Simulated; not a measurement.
Records of electronic-structure calculations.

```cif
data_gasise
_symmetry_space_group_name_H-M 'P 1'
_symmetry_Int_Tables_number 1
_cell_length_a 3.8022
_cell_length_b 3.8022
_cell_length_c 26.3074
_cell_angle_alpha 90.000
_cell_angle_beta 90.000
_cell_angle_gamma 120.000
_cell_volume 329.36
loop_
_atom_site_label
_atom_site_type_symbol
_atom_site_fract_x
_atom_site_fract_y
_atom_site_fract_z
_atom_site_occupancy
Se1 Se 0.33333 0.66667 0.34211 1
Ga2 Ga 0.00000 0.00000 0.38645 1
Ga3 Ga 0.00000 0.00000 0.47949 1
Se4 Se 0.33333 0.66667 0.52403 1
Si5 Si 0.66667 0.33333 0.63690 1
Si6 Si 0.00000 0.00000 0.65789 1
_calc_subject 'Stack of Ga2Se2 under silicene, upper layer turned by 180° in a perpendicular field'
_calc_method 'plane-wave DFT, PBE-D3(BJ), built-in PAW (and 4 further levels or steps)'
_calc_program 'unnamed code'
_calc_settings_of_one_run 'cutoff 420 eV, 12×12×1 k-mesh, smearing width 0.02585 eV, 2 layers, stack of Ga2Se2 under silicene, upper layer turned by 180°'
_calc_cost '11 runs, 7.6 min in all on 4 threads of Arm Neoverse V2, shared host (the runs of this entry)'
_calc_notes 'The program’s warnings: xc potential rough in thin density. Semilocal functionals give gaps that are too small, and excitons are not included. The field series itself is without spin-orbit coupling.'
_calc_gap_without_field '0.138 eV'
_calc_ionisation_energy_upper_face '4.85 eV'
_calc_electron_affinity_upper_face '4.72 eV'
_calc_step_between_the_vacuum_levels '-0.0263 eV'
_calc_equivalent_conductor_thickness_atoms_held '10.2 Å'
_calc_largest_split_over_2k_that_stays_linear_in_k_at_0_v_a '0.549 eV Å'
_calc_largest_split_over_2k_that_stays_linear_in_k_at_minus_0p2_v_a '0.599 eV Å'
```

[Logs are printed without paths, hosts, clocks, repeated set-up lines and the standing remarks that a program may print on its own settings, such as how far it seeks lower states.]

[Hosts, paths, dates, database ids (printed as entryN), source tags and the programs' standing remarks are cut or masked in the printed files.]

[Maps of the electrostatic potential energy from the program leave out the sawtooth potential of an applied field or a dipole correction, so their vacuum need not be flat; planar profiles and work functions include it.]
